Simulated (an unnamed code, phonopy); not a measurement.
# Mg2Ir (hypothetical): highest at Gamma without the LO-TO term against volume, fitted and tested on a withheld row

System: Mg2Ir (hypothetical), 2 Mg and 1 Ir in the cell, space group Fm-3m. From the study “Mg2Ir (hypothetical, Fm-3m): phonons against volume”.

Method: DFT PBE, scalar-relativistic, plane waves, PAW (unnamed code). Settings shared by all rows: cutoff 420 eV.

The table, with one value held back:

| volume (Å³/atom) | highest at Gamma without the LO-TO term (cm⁻¹) |
| --- | --- |
| 19.419 | 297.00 |
| 19.719 | 290.62 |
| 20.019 | ? |
| 20.319 | 278.29 |
| 20.62 | 272.33 |
| 21.02 | 264.59 |

**Question.** What highest at Gamma without the LO-TO term should the row at volume = 20.019 Å³/atom hold? Fit a suitable law to the other rows.

**Law.** A mode with a constant Grüneisen parameter γ obeys ln ω = const − γ ln V, a straight line in u = ln(V/20.319). In symbols, ln ω = c0 + c1 u, with highest at Gamma without the LO-TO term in cm⁻¹.

**Fit.** Least squares on 5 rows: the means are -0.005331 for u and 5.63592 for ln ω; the sums about the means are Sxx = 0.00417546 and Sxy = -0.00608214. So c1 = Sxy/Sxx = -1.4566 and c0 = 5.63592 − c1 × (-0.005331) = 5.62815.

```
volume (Å³/atom)          u    ln ω  computed      fit  computed − fit
          19.419  -0.045304  5.6937    297.00  297.121          -0.121
          19.719  -0.029974  5.6720    290.62  290.560           0.060
          20.319          0  5.6287    278.29  278.147           0.143
           20.62   0.014705  5.6070    272.33  272.253           0.077
           21.02   0.033918  5.5782    264.59  264.739          -0.149
```

The slope gives γ = −c1 = 1.46: the frequency falls as the cell expands.

**Prediction.** At volume = 20.019 Å³/atom, u = -0.014875, the fit gives ln ω = 5.6498, so the law predicts 284.239 cm⁻¹. The computed value is 284.39 cm⁻¹, 0.151 above the prediction (0.1 % of it). The row lies between fitted rows, so this is an interpolation.

Measured cost of this study's runs, whether or not they are used above (unnamed code, PBE, Mg2Ir, 3 atoms, cutoff 420 eV), all on 4 threads of Arm Neoverse V2, shared host:

| run | k-mesh | q-mesh | runs | wall time |
| --- | --- | --- | --- | --- |
| SCF | 6×6×6 | – | 1 | 0.37 s |
| cell relaxation | 6×6×6 | – | 1 | 1.1 s |
| cell relaxation | 12×12×12 | – | 3 | 3 to 4.3 s each |
| DFPT phonons | 12×12×12 | 4×4×4 | 6 | 6.8 to 8 min each |
| SCF | 12×12×12 | – | 5 | 0.93 to 1.1 s each |

[Logs are printed without paths, hosts, clocks, repeated set-up lines and the standing remarks that a program may print on its own settings, such as how far it seeks lower states.]

[Hosts, paths, dates, database ids (printed as entryN), source tags and the programs' standing remarks are cut or masked in the printed files.]

[A step with changed settings may run another functional than the one named; its input shows which.]
